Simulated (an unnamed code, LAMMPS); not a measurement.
# Liquid ZrO2 at 3073 K (195 atoms): from LDA to hybrid functionals, part 2 of 3

Wanted: a ladder of functionals for liquid ZrO2 at 3073 K (195 atoms) at one geometry.

unnamed code; Kohn-Sham DFT, PBE, PAW (set soft_2), plane waves.

The cell: 130 O and 65 Zr. The network of bonds at the start is that of the classical potential that made the cell. Sampling is at Γ alone, for a cell whose shortest periodic width is 14 Å.

So far. Step 3 (Plane-wave single point): The r.m.s. force component of 1.6 eV/Å and the pressure of -9.0 GPa set the scale for the differences below.

### Step 4. Functional HSE06

HSE06 mixes in a quarter of exact exchange at short range, which counters self-interaction, at a higher cost.

This step: Kohn-Sham DFT, HSE06, PAW (set soft_2), plane waves (unnamed code).

input.yaml reads:

```yaml
crystal:
  lattice:
    - [14.398, 0.0, 0.0]
    - [0.0, 14.398, 0.0]
    - [0.0, 0.0, 14.398]
  atoms:
    [... the 195 atom lines of step 3 ...]
kpoints:
  mp_grid: { grid: [1, 1, 1] }
hamiltonian:
  xc: hse06
scf:
  occupations: { method: fermi_dirac, width: 0.05 }
output:
  forces: true
  stress: true
  populations: true
  dos:
    method: { smearing: { sigma: 0.08 } }
    de: 0.1
    projected: { site_lists: { O: [O], Zr: [Zr] } }
  eigenvalues: true
```

The run is started by

```bash
$ dft run input.yaml --threads 6 --pin off --max-ram 102400MiB --backend cuda --events-out ev --progress --plain --runs-dir out
```

Numbers of over 12 decimals in the logs are rounded to 6 here.

What it wrote:

```text
Warning: output.stress: scf.convergence.dr2_threshold = 1e-7 eV (the SCF's general default) is looser than the 1.6e-9 eV advised for a printed stress (1e-10 eV for each atom of the cell: 195, of which 16 are counted). What an SCF threshold leaves in a stress goes as its square root, and in the free energy as the threshold itself, and one threshold admits the most on a small cell: [...]
Warning: output.stress: scf.exx.energy_threshold = 1e-6 eV is looser than the 1.6e-7 eV advised for a stress under a hybrid functional (1e-8 eV for each atom of the cell: 195, of which 16 are counted). Every SCF of the exchange loop can meet its threshold on dr2 while the loop round them stops early: [...]
[...]
GPU FFT provider: cuFFT
GPU libraries: cuBLAS 13.8.2, cuFFT 12.4.0, cuSOLVER 12.3.4
Crystal: 195 atoms, lattice volume = 2984.740 Å³
Basis set: ecut = 420 eV, 58077 PW (Γ), exchange–correlation on 200×200×200 points (8 copies of the dense FFT grid, shifted against one another)
Bands: 975, of which v1, the nominal top of the filled ones, is band 780 counted from 1 (779 counted from 0)
Symmetry: 1 space group operations
[...]
k-points: 1
[...]
GPU buffer pool allocated for 1000000 grid points (all kernels)
[...]
SCF iter   1: F=—  HF=-345951.745110 eV  |F-HF|=—  |Δ(HF+E_count)|=         —  Δρ=5.57e-3  dr2=1.25e0  ethr=1.77e-3  ⟨swp⟩=6.0  Hψ=4399  notcnv=0
[...]
SCF iter  11: F=—  HF=-345951.620816 eV  |F-HF|=—  |Δ(HF+E_count)|=   4.57e-5  Δρ=4.71e-5  dr2=8.55e-5  ethr=3.86e-8  ⟨swp⟩=6.0  Hψ=1976  notcnv=0  defer=1
SCF iter  12: F=-345951.620802 eV  HF=-345951.620810 eV  |F-HF|=8.28e-6  |Δ(HF+E_count)|=   6.18e-6  Δρ=2.00e-5  dr2=1.17e-5  ethr=5.48e-9  ⟨swp⟩=6.0  Hψ=1939  notcnv=0  defer=1
SCF 1 stopped early in 12 iterations: F = -345951.620802 eV  dr2 = 1.17e-5
[...]
GPU FFT provider: cuFFT
GPU libraries: cuBLAS 13.8.2, cuFFT 12.4.0, cuSOLVER 12.3.4
[...]
GPU buffer pool allocated for 1000000 grid points (all kernels)
[...]
Exchange kernel: α = 0.2500, screened, ω = 0.2079 Å⁻¹, Wigner–Seitz truncation, v(0) = 1021.8660 eV·Å³, q-mesh 1×1×1, nearest image of the exchange supercell L = 14.40 Å, pair-density grid 72×72×72, without the augmentation charges, whose exchange is taken in its separable form (sized by the pseudopotential files, [...]
Frozen-core exchange: fock
SCF iter   1: F=—  HF=-346075.761707 eV  |F-HF|=—  |Δ(HF+E_count)|=         —  Δρ=1.54e-2  dr2=1.39e1  ethr=7.47e-9  ⟨swp⟩=13.0  Hψ=8013  notcnv=0  reapply=1
[...]
SCF iter   7: F=—  HF=-346072.869797 eV  |F-HF|=—  |Δ(HF+E_count)|=   5.37e-3  Δρ=2.65e-4  dr2=2.72e-3  ethr=7.47e-9  ⟨swp⟩=6.0  Hψ=4035  notcnv=0
SCF iter   8: F=-346072.869172 eV  HF=-346072.869301 eV  |F-HF|=1.29e-4  |Δ(HF+E_count)|=   4.96e-4  Δρ=7.12e-5  dr2=2.24e-4  ethr=7.47e-9  ⟨swp⟩=5.0  Hψ=2754  notcnv=0
SCF 2 stopped early in 8 iterations: F = -346072.869172 eV  dr2 = 2.24e-4
  Residual-converged pass: ⟨swp⟩=4.0  Hψ=2540  notcnv=0  max |occ|·‖R‖ = 6.1e-6 eV (tolerance 6.7e-6 eV)  dr2=2.24e-4  dr2_onsite=8.61e-6  max |Δocc| = 3.4e-12
[...]
hybrid outer 1: dexx = +1.207e0 eV, tail = 1.11e-3 eV
GPU FFT provider: cuFFT
GPU libraries: cuBLAS 13.8.2, cuFFT 12.4.0, cuSOLVER 12.3.4
GPU buffer pool allocated for 1000000 grid points (all kernels)
[...]
Frozen-core exchange: fock
SCF iter   1: F=—  HF=-346072.860908 eV  |F-HF|=—  |Δ(HF+E_count)|=         —  Δρ=9.94e-5  dr2=2.59e-4  ethr=3.57e-7  ⟨swp⟩=11.0  Hψ=3785  notcnv=0  reapply=1
[...]
SCF iter  10: F=—  HF=-346072.860902 eV  |F-HF|=—  |Δ(HF+E_count)|=   1.30e-7  Δρ=9.14e-7  dr2=1.41e-8  ethr=1.03e-11 (applied; sched 1.00e-12)  ⟨swp⟩=6.0  Hψ=1969  notcnv=0
SCF iter  11: F=-346072.860902 eV  HF=-346072.860902 eV  |F-HF|=6.40e-10  |Δ(HF+E_count)|=   2.50e-9  Δρ=2.68e-7  dr2=1.78e-9  ethr=1.03e-11 (applied; sched 1.00e-12)  ⟨swp⟩=3.0  Hψ=1764  notcnv=0
SCF 3 converged in 11 iterations: F = -346072.860902 eV  dr2 = 1.78e-9
[...]
hybrid outer 2: dexx = +5.434e-5 eV, tail = 1.40e-7 eV, Δε = 4.85e-3 eV (about 5.65e-5 eV left of the loop's levels), ΔF = 1.49e-2 eV/Å (tail 7.93e-4)
GPU FFT provider: cuFFT
GPU libraries: cuBLAS 13.8.2, cuFFT 12.4.0, cuSOLVER 12.3.4
GPU buffer pool allocated for 1000000 grid points (all kernels)
[...]
Frozen-core exchange: fock
SCF iter   1: F=—  HF=-346072.860903 eV  |F-HF|=—  |Δ(HF+E_count)|=         —  Δρ=1.31e-6  dr2=1.77e-8  ethr=4.47e-11  ⟨swp⟩=20.0  Hψ=4732  notcnv=0  reapply=2
[...]
SCF iter   2: F=-346072.860903 eV  HF=-346072.860903 eV  |F-HF|=1.86e-9  |Δ(HF+E_count)|=   3.78e-9  Δρ=4.34e-7  dr2=3.08e-9  ethr=1.85e-11 (applied; sched 1.00e-12)  ⟨swp⟩=2.0  Hψ=1759  notcnv=0
SCF 4 converged in 2 iterations: F = -346072.860903 eV  dr2 = 3.08e-9
[...]
hybrid SCF converged: 3 outer / 21 inner (+12 warm-up), last move |dexx| = 5.78e-9 eV, tail = 6.46e-9 eV
Stability not checked: this state was not tested for a lower state beside it, because the functional holds exact exchange (a hybrid, or Hartree-Fock), whose exchange loop this test does not read (fock_operator; see scf.lower_state_search)
Free energy (F): -346072.860903 eV
Frozen-core exchange: fock
[...]
Internal energy: -346072.860896 eV  (E = F + TS)
E sigma→0 (E₀):  -346072.860900 eV
Entropy (-TS):   -0.000007 eV (-0.000 meV/atom)
Fermi energy:    8.377451 eV
[...]
Σ components = -346072.860903   (vs F -346072.860903, Δ=0.00e0)
--- Forces (eV/Å), atoms counted from 1 ---
  atom   1  O     -2.05030356     2.04435855    -0.20599600
  atom   2  O      0.39976881    -2.59836205     3.19063765
  atom   3  O      1.01676960    -1.29872276    -1.76282985
  atom   4  O      1.11844398    -0.90478021    -0.46924719
[...]
atom 195  Zr     0.38264569     0.41942631    -1.53171128
  max |Σ_I F_I| component: 9.62e-5 eV/Å
--- Stress (GPa, compression-positive) ---
      -15.513829       0.368564       0.707960
        0.368564     -12.904797       0.234608
        0.707960       0.234608     -12.860341
  P = ⅓ Tr σ = -13.7597 GPa (-137.597 kbar)
--- Band table (eV) ---
[...]
--- Löwdin populations: 195 sites ---
  site symbol       q [e]
     0      O      6.7948
     1      O      6.7370
     2      O      6.7356
[...]
194     Zr     10.4790
  spilling = 0.005400 (of n_electrons = 1560.000000)
```

Wall time 5.2 min (1 × NVIDIA H100 80GB HBM3 with 6 threads of AMD EPYC 7R13 (Zen 3), shared host); peak memory 16 GiB; 25 min of CPU time.

That memory is the host's; the program planned up to 13.2 GiB on the GPU.

The program notes that the exchange threshold is loose for the stress and the SCF threshold is loose for the stress.

Forces differ from the reference by 200 meV/Å r.m.s., 13 % of their size; the pressure by -4.8 GPa and the gap by +0.86 eV. It took 5.2 min and 33 cycles; the reference's time can't be set against it, since the two runs asked for unlike analyses.

The run gave:

- free energy: -346072.8609 eV
- free energy per atom: -1774.7326 eV/atom
- SCF cycles: 33
- pressure: -13.76 GPa
- r.m.s. force component: 1.68 eV/Å
- longest force: 6.134 eV/Å
- Fermi energy: 8.377 eV
- gap (highest filled to lowest empty level): 1.291 eV
- spilling of the projection: 0.0054

Length of the force by element and coordination:

```csv
element,coordination,atoms,mean length of the force (eV/Å),spread,least,most
O,all,130,2.34,0.971,0.403,5.57
O,2,25,2.21,0.934,0.403,4.50
O,3,96,2.36,1.00,0.426,5.57
O,4,9,2.41,0.627,0.876,3.06
Zr,all,65,3.30,1.30,0.504,6.13
Zr,5,23,3.27,1.49,0.504,6.02
Zr,6,35,3.26,1.17,0.875,6.13
Zr,7,7,3.61,1.25,1.63,5.28
```

Löwdin charges by element and coordination (they lack the spilled electrons, 0.043 e an atom on average):

```csv
element,coordination,atoms,mean charge (e),spread,least,most
O,all,130,-0.750,0.0481,-0.862,-0.627
O,2,25,-0.767,0.041,-0.832,-0.669
O,3,96,-0.743,0.0477,-0.861,-0.627
O,4,9,-0.775,0.0487,-0.862,-0.688
Zr,all,65,1.63,0.0656,1.52,1.79
Zr,5,23,1.63,0.0722,1.53,1.79
Zr,6,35,1.63,0.0636,1.52,1.76
Zr,7,7,1.62,0.0501,1.58,1.72
```

Density of states as counts of states in windows of 1 eV (from the Fermi level), total and the larger projections:

```csv
from (eV),to (eV),total,O p,Zr d
-14,-9,0.0,0.0,0.0
-9,-8,16.8,11.9,3.8
-8,-7,75.2,54.4,17.0
-7,-6,127.6,95.9,25.9
-6,-5,146.5,115.5,24.3
-5,-4,156.4,131.1,18.8
-4,-3,141.3,124.5,11.7
-3,-2,89.5,80.8,6.0
-2,-1,24.7,22.5,1.5
-1,0,2.0,1.8,0.1
0,1,4.3,0.6,3.4
1,2,50.2,5.6,40.6
2,3,101.0,10.8,82.4
3,4,135.8,16.9,106.3
```

The curve was stored every 0.100 eV, coarse against its broadening of 0.08 eV, so these counts are rough.

Between -26 and -14 eV lie 260 more states.

The stored curve holds about 1040 of the 1560 electrons; the rest, give or take the few that broadening carries across the Fermi level, lie in deeper levels below its range.

The levels nearest the highest filled one (over half full), pooled over k-points and spins:

```csv
level less the highest filled one (eV),occupation
-0.845,2
-0.768,2
-0.761,2
-0.503,2
-0.495,2
0,2
1.29,0
1.60,0
1.73,0
1.77,0
1.80,0
1.87,0
```

### Step 5. Functional r2SCAN (500 eV)

The meta-GGA r2SCAN uses the kinetic energy density as well as the density and its gradient. Besides, the cutoff goes from 420 to 500 eV.

This step: Kohn-Sham DFT, r2SCAN, PAW (set soft_2), plane waves (unnamed code).

input.yaml: that of step 4 with these lines changed.

```diff
@@ -10,3 +10,3 @@
 hamiltonian:
-  xc: hse06
+  xc: r2scan
 scf:
```

What it wrote:

```text
[...]
GPU FFT provider: cuFFT
GPU libraries: cuBLAS 13.8.2, cuFFT 12.4.0, cuSOLVER 12.3.4
Crystal: 195 atoms, lattice volume = 2984.740 Å³
Basis set: ecut = 500 eV, 75925 PW (Γ), exchange–correlation on 432×432×432 points (64 copies of the dense FFT grid, shifted against one another)
Bands: 975, of which v1, the nominal top of the filled ones, is band 780 counted from 1 (779 counted from 0)
Symmetry: 1 space group operations
[...]
k-points: 1
[...]
GPU buffer pool allocated for 1259712 grid points (all kernels)
[...]
SCF iter   1: F=—  HF=-346856.723997 eV  |F-HF|=—  |Δ(HF+E_count)|=         —  Δρ=1.69e-2  dr2=1.32e1  dr2_τ=1.07e1  ethr=1.77e-3  ⟨swp⟩=4.0  Hψ=3230  notcnv=0  defer=110
[...]
SCF iter  14: F=—  HF=-346857.718022 eV  |F-HF|=—  |Δ(HF+E_count)|=   5.67e-7  Δρ=1.44e-6  dr2=1.11e-7  dr2_τ=9.34e-9  ethr=3.39e-11  ⟨swp⟩=3.0  Hψ=1356  notcnv=0  defer=161
SCF iter  15: F=-346857.718022 eV  HF=-346857.718022 eV  |F-HF|=2.09e-8  |Δ(HF+E_count)|=   2.08e-7  Δρ=9.87e-7  dr2=3.76e-8  dr2_τ=3.63e-9  ethr=6.41e-12  ⟨swp⟩=12.0  Hψ=3852  notcnv=0
SCF 1 converged in 15 iterations: F = -346857.718022 eV  dr2 = 3.76e-8
[...]
SCF converged after 15 iterations
Free energy (F): -346857.718022 eV
[...]
Internal energy: -346857.712550 eV  (E = F + TS)
E sigma→0 (E₀):  -346857.715286 eV
Entropy (-TS):   -0.005473 eV (-0.028 meV/atom)
Fermi energy:    8.520784 eV
[...]
Σ components = -346857.718022   (vs F -346857.718022, Δ=0.00e0)
--- Forces (eV/Å), atoms counted from 1 ---
  atom   1  O     -1.96853236     2.00764903    -0.22054873
  atom   2  O      0.55236449    -2.66630968     3.05119988
  atom   3  O      0.93823994    -1.19034765    -1.65844950
  atom   4  O      1.10060724    -0.89730774    -0.48338237
[...]
atom 195  Zr     0.45747153     0.44807942    -1.76860044
  max |Σ_I F_I| component: 1.69e-4 eV/Å
--- Stress (GPa, compression-positive) ---
      -13.726475       0.314786       0.662802
        0.314786     -11.205619       0.222546
        0.662802       0.222546     -11.231844
  P = ⅓ Tr σ = -12.0546 GPa (-120.546 kbar)
--- Band table (eV) ---
[...]
--- Löwdin populations: 195 sites ---
  site symbol       q [e]
     0      O      6.7624
     1      O      6.7084
     2      O      6.7079
[...]
194     Zr     10.5361
  spilling = 0.004903 (of n_electrons = 1560.000000)
```

Wall time 8.5 s (1 × NVIDIA H100 80GB HBM3 with 6 threads); peak memory 1.8 GiB; 15 s of CPU time.

That memory is the host's; the program planned up to 11.4 GiB on the GPU.

Forces differ from the reference by 97 meV/Å r.m.s., 6.2 % of their size; the pressure by -3.1 GPa and the gap by +0.11 eV.

### Step 6. Functional LDA

LDA has no gradient correction and tends to overbind.

This step: Kohn-Sham DFT, LDA, PAW (set soft_2), plane waves (unnamed code).

input.yaml: that of step 5 with these lines changed.

```diff
@@ -10,3 +10,3 @@
 hamiltonian:
-  xc: r2scan
+  xc: lda
 scf:
```

What it wrote:

```text
[...]
GPU FFT provider: cuFFT
GPU libraries: cuBLAS 13.8.2, cuFFT 12.4.0, cuSOLVER 12.3.4
Crystal: 195 atoms, lattice volume = 2984.740 Å³
Basis set: ecut = 420 eV, 58077 PW (Γ)
Bands: 975, of which v1, the nominal top of the filled ones, is band 780 counted from 1 (779 counted from 0)
Symmetry: 1 space group operations
[...]
k-points: 1
[...]
GPU buffer pool allocated for 1000000 grid points (all kernels)
[...]
SCF iter   1: F=—  HF=-337448.865191 eV  |F-HF|=—  |Δ(HF+E_count)|=         —  Δρ=1.70e-2  dr2=8.80e0  ethr=1.77e-3  ⟨swp⟩=4.0  Hψ=3560  notcnv=0  defer=105
[...]
SCF iter  15: F=—  HF=-337447.025169 eV  |F-HF|=—  |Δ(HF+E_count)|=   3.12e-7  Δρ=2.74e-6  dr2=2.59e-7  ethr=2.63e-11  ⟨swp⟩=3.0  Hψ=1400  notcnv=0  defer=143
SCF iter  16: F=-337447.025169 eV  HF=-337447.025169 eV  |F-HF|=2.52e-8  |Δ(HF+E_count)|=   3.09e-8  Δρ=8.64e-7  dr2=3.67e-8  ethr=6.41e-12  ⟨swp⟩=11.0  Hψ=4016  notcnv=0
SCF 1 converged in 16 iterations: F = -337447.025169 eV  dr2 = 3.67e-8
[...]
SCF converged after 16 iterations
Free energy (F): -337447.025169 eV
[...]
Internal energy: -337447.011474 eV  (E = F + TS)
E sigma→0 (E₀):  -337447.018321 eV
Entropy (-TS):   -0.013695 eV (-0.070 meV/atom)
Fermi energy:    8.189861 eV
[...]
Σ components = -337447.025169   (vs F -337447.025169, Δ=0.00e0)
--- Forces (eV/Å), atoms counted from 1 ---
  atom   1  O     -1.76660216     1.77957604    -0.21693881
  atom   2  O      0.33241844    -2.27154937     3.00835320
  atom   3  O      0.86449989    -1.08294586    -1.60360328
  atom   4  O      1.03129551    -0.75072721    -0.26081075
[...]
atom 195  Zr     0.33436688     0.52539706    -1.48829124
  max |Σ_I F_I| component: 1.32e-4 eV/Å
--- Stress (GPa, compression-positive) ---
      -18.569912       0.286671       0.679074
        0.286671     -16.030951       0.226682
        0.679074       0.226682     -16.061090
  P = ⅓ Tr σ = -16.8873 GPa (-168.873 kbar)
--- Band table (eV) ---
[...]
--- Löwdin populations: 195 sites ---
  site symbol       q [e]
     0      O      6.6904
     1      O      6.6381
     2      O      6.6389
[...]
194     Zr     10.6728
  spilling = 0.004885 (of n_electrons = 1560.000000)
```

Run time: 5.9 s. Hardware: 1 × NVIDIA H100 80GB HBM3 with 6 threads; peak memory 1.6 GiB; 9.6 s of CPU time.

That memory is the host's; the program planned up to 9.4 GiB on the GPU.

Forces differ from the reference by 150 meV/Å r.m.s., 9.7 % of their size; the pressure by -7.9 GPa.

### Step 7. Functional PBEsol

PBEsol restores the gradient expansion of exchange for slowly varying densities and usually gives shorter bonds in solids than PBE.

This step: Kohn-Sham DFT, PBEsol, PAW (set soft_2), plane waves (unnamed code).

input.yaml: that of step 6 with these lines changed.

```diff
@@ -10,3 +10,3 @@
 hamiltonian:
-  xc: lda
+  xc: pbesol
 scf:
```

What it wrote:

```text
[...]
GPU FFT provider: cuFFT
GPU libraries: cuBLAS 13.8.2, cuFFT 12.4.0, cuSOLVER 12.3.4
Crystal: 195 atoms, lattice volume = 2984.740 Å³
Basis set: ecut = 420 eV, 58077 PW (Γ), exchange–correlation on 200×200×200 points (8 copies of the dense FFT grid, shifted against one another)
Bands: 975, of which v1, the nominal top of the filled ones, is band 780 counted from 1 (779 counted from 0)
Symmetry: 1 space group operations
[...]
k-points: 1
[...]
GPU buffer pool allocated for 1000000 grid points (all kernels)
[...]
SCF iter   1: F=—  HF=-341501.308549 eV  |F-HF|=—  |Δ(HF+E_count)|=         —  Δρ=1.55e-2  dr2=6.63e0  ethr=1.77e-3  ⟨swp⟩=4.0  Hψ=3560  notcnv=0  defer=105
[...]
SCF iter  14: F=—  HF=-341499.952513 eV  |F-HF|=—  |Δ(HF+E_count)|=   1.45e-7  Δρ=1.74e-6  dr2=1.41e-7  ethr=6.47e-11  ⟨swp⟩=2.0  Hψ=1346  notcnv=0  defer=151
SCF iter  15: F=-341499.952513 eV  HF=-341499.952513 eV  |F-HF|=5.27e-8  |Δ(HF+E_count)|=   1.19e-7  Δρ=1.71e-6  dr2=9.40e-8  ethr=6.41e-12  ⟨swp⟩=12.0  Hψ=3904  notcnv=0
SCF 1 converged in 15 iterations: F = -341499.952513 eV  dr2 = 9.40e-8
[...]
SCF converged after 15 iterations
Free energy (F): -341499.952513 eV
[...]
Internal energy: -341499.939612 eV  (E = F + TS)
E sigma→0 (E₀):  -341499.946062 eV
Entropy (-TS):   -0.012901 eV (-0.066 meV/atom)
Fermi energy:    8.455854 eV
[...]
Σ components = -341499.952513   (vs F -341499.952513, Δ=0.00e0)
--- Forces (eV/Å), atoms counted from 1 ---
  atom   1  O     -1.80032532     1.83785982    -0.20726718
  atom   2  O      0.47628432    -2.41724078     2.94295755
  atom   3  O      0.88272324    -1.11050079    -1.56248458
  atom   4  O      1.05076628    -0.78641221    -0.34671607
[...]
atom 195  Zr     0.37037370     0.46855205    -1.59360493
  max |Σ_I F_I| component: 1.24e-4 eV/Å
--- Stress (GPa, compression-positive) ---
      -14.947294       0.272808       0.661023
        0.272808     -12.483886       0.223655
        0.661023       0.223655     -12.508244
  P = ⅓ Tr σ = -13.3131 GPa (-133.131 kbar)
--- Band table (eV) ---
[...]
--- Löwdin populations: 195 sites ---
  site symbol       q [e]
     0      O      6.6996
     1      O      6.6457
     2      O      6.6460
[...]
194     Zr     10.6588
  spilling = 0.004883 (of n_electrons = 1560.000000)
```

Elapsed: 6.7 s, on 1 × NVIDIA H100 80GB HBM3 with 6 threads; peak memory 1.6 GiB; 11 s of CPU time.

That memory is the host's; the program planned up to 9.3 GiB on the GPU.

Forces differ from the reference by 83 meV/Å r.m.s., 5.4 % of their size; the pressure by -4.3 GPa and the gap by +0.0084 eV.

### Step 8. A run with a doubtful setting

A doubtful change is made on purpose, to see how the program answers.

This step: Kohn-Sham DFT, PBE, PAW (set soft_2), plane waves (unnamed code).

input.yaml, the sections that differ from step 7:

```yaml
hamiltonian:
  xc: pbe
scf:
  occupations: { method: fermi_dirac, width: 0.05 }
  max_iter: [1, 2]
output:
  forces: true
# crystal, kpoints: as in step 7
```

What it wrote:

```text
Error: YAML parse error: error: line 208 column 13: expected string scalar
   --> <input>:208:13
    |
206 | scf:
207 |   occupations: { method: fermi_dirac, width: 0.05 }
208 |   max_iter: [1, 2]
    |             ^ expected string scalar
209 | output:
210 |   forces: true
    |
```

The job ended after 0.05 s (6 threads; peak memory 0.027 GiB).

The run ended with an error.

The program's message: “Error: YAML parse error: error: line 208 column 13: expected string scalar”

The fault in the input: a value that the key doesn't take.

### Step 9. All settings compared

Differences are against the plane-wave reference (Kohn-Sham DFT, PBE, PAW (set soft_2), plane waves), whose r.m.s. force component is 1.55 eV/Å. Times are for 1 × NVIDIA H100 80GB HBM3 with 6 threads of AMD EPYC 7R13 (Zen 3), shared host. The reference's time includes grids, which some other runs skip.

```csv
run,"Δ force, r.m.s. (meV/Å)",share of r.m.s. force (%),Δ pressure (GPa),Δ gap (eV),cycles,time,host memory (GiB),planned on the GPU (GiB)
reference,-,-,-,-,15,8.9 s,1.6,9.3
functional HSE06,200,12.9,-4.77,0.855,33,5.2 min,16,13
functional r2SCAN (500 eV),96.6,6.23,-3.06,0.111,15,8.5 s,1.8,11
functional LDA,150,9.67,-7.90,0.0015,16,5.9 s,1.6,9.4
functional PBEsol,83.1,5.36,-4.32,0.0084,15,6.7 s,1.6,9.3
```

(Part 2 of 3 ends here.)

[Logs are printed without paths, hosts, clocks, repeated set-up lines and the standing remarks that a program may print on its own settings, such as how far it seeks lower states.]

[Hosts, paths, dates, database ids (printed as entryN), source tags and the programs' standing remarks are cut or masked in the printed files.]
